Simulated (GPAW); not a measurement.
## Ga chain with one bond drawn out by 0.2 Å: current against bias, fitted and tested on a withheld row

System: Ga chain with one bond drawn out by 0.2 Å, 10 Ga in the cell. Cell as run: a = 9.000, b = 9.000, c = 25.700 Å, angles 90.0, 90.0, 90.0°, 10 atoms. From the study “Conductance along a series: a Ga chain with one bond drawn out”.

Method: GPAW LCAO, PAW setups; Landauer transmission from Green's functions with principal layers (ASE), zero bias; GPAW LCAO, PAW setups; Landauer transmission from Green's functions with principal layers (ASE), zero bias (GPAW 26.7.0). Settings shared by all rows: stretch 0.2 Å, DZP basis, PBE, grid spacing 0.2 Å, smearing width 0.1 eV, energies (-2, 2, 0.05) eV, broadening 0.0001 eV, 15 k-points along the leads, period 7.65 Å, temperature 300 K. The geometry was built from estimated bond lengths and not relaxed, so the numbers describe this model structure. The currents use the zero-bias T(E) throughout, which holds only while the bias is small against the distance to the nearest feature. Atomic orbitals end short of the vacuum, so tunnelling across a wide gap comes out too low.

Current through one cell, from the zero-bias transmission. not self-consistent under bias; the bias window is split evenly.

Computed values, one withheld:

```
bias (V)  current (μA)
     0.1          22.6
     0.2          45.2
     0.5         109.3
       1             ?
     1.5         262.4
       2         337.1
```

Q: Choose a law, fit it, and give the withheld current (bias = 1 V).

**Law.** With a transmission fixed at zero bias and a window split evenly, the current is odd in the bias: the first term is the conductance and the next ones follow the change of the transmission across the window. In symbols, I = c1 V + c3 V³ + c5 V⁵, with current in μA.

**Fit.** Least squares on 5 rows gives c1 = 226.866, c3 = -34.014 and c5 = 4.8587.

```
bias (V)  computed     fit  computed − fit
     0.1      22.6   22.65           -0.05
     0.2      45.2   45.10            0.10
     0.5     109.3  109.33           -0.03
     1.5     262.4  262.40            0.00
       2     337.1  337.10            0.00
```

In this fit the linear term is a conductance of 2.93 G₀ (G₀ = 77.48 μS).

**Prediction.** At bias = 1 V the law predicts 197.71 μA. The computed value is 187.5 μA, 10.21 below the prediction (5.2 % of it). The row lies between fitted rows, so this is an interpolation. The miss is 200 times the rms residual of the fit, 0.05.

So the prediction fails: the law follows the fitted rows but not this one.

Run time: 29 s on 1 thread of Arm Neoverse V2, shared host (GPAW, transmission, PBE, LCAO, Ga, 10 atoms, k-mesh 1×1×3, basis dzp, transverse mesh 1×1).

[Logs are printed without paths, hosts, clocks, repeated set-up lines and the standing remarks that a program may print on its own settings, such as how far it seeks lower states.]

[Hosts, paths, dates, database ids (printed as entryN), source tags and the programs' standing remarks are cut or masked in the printed files.]
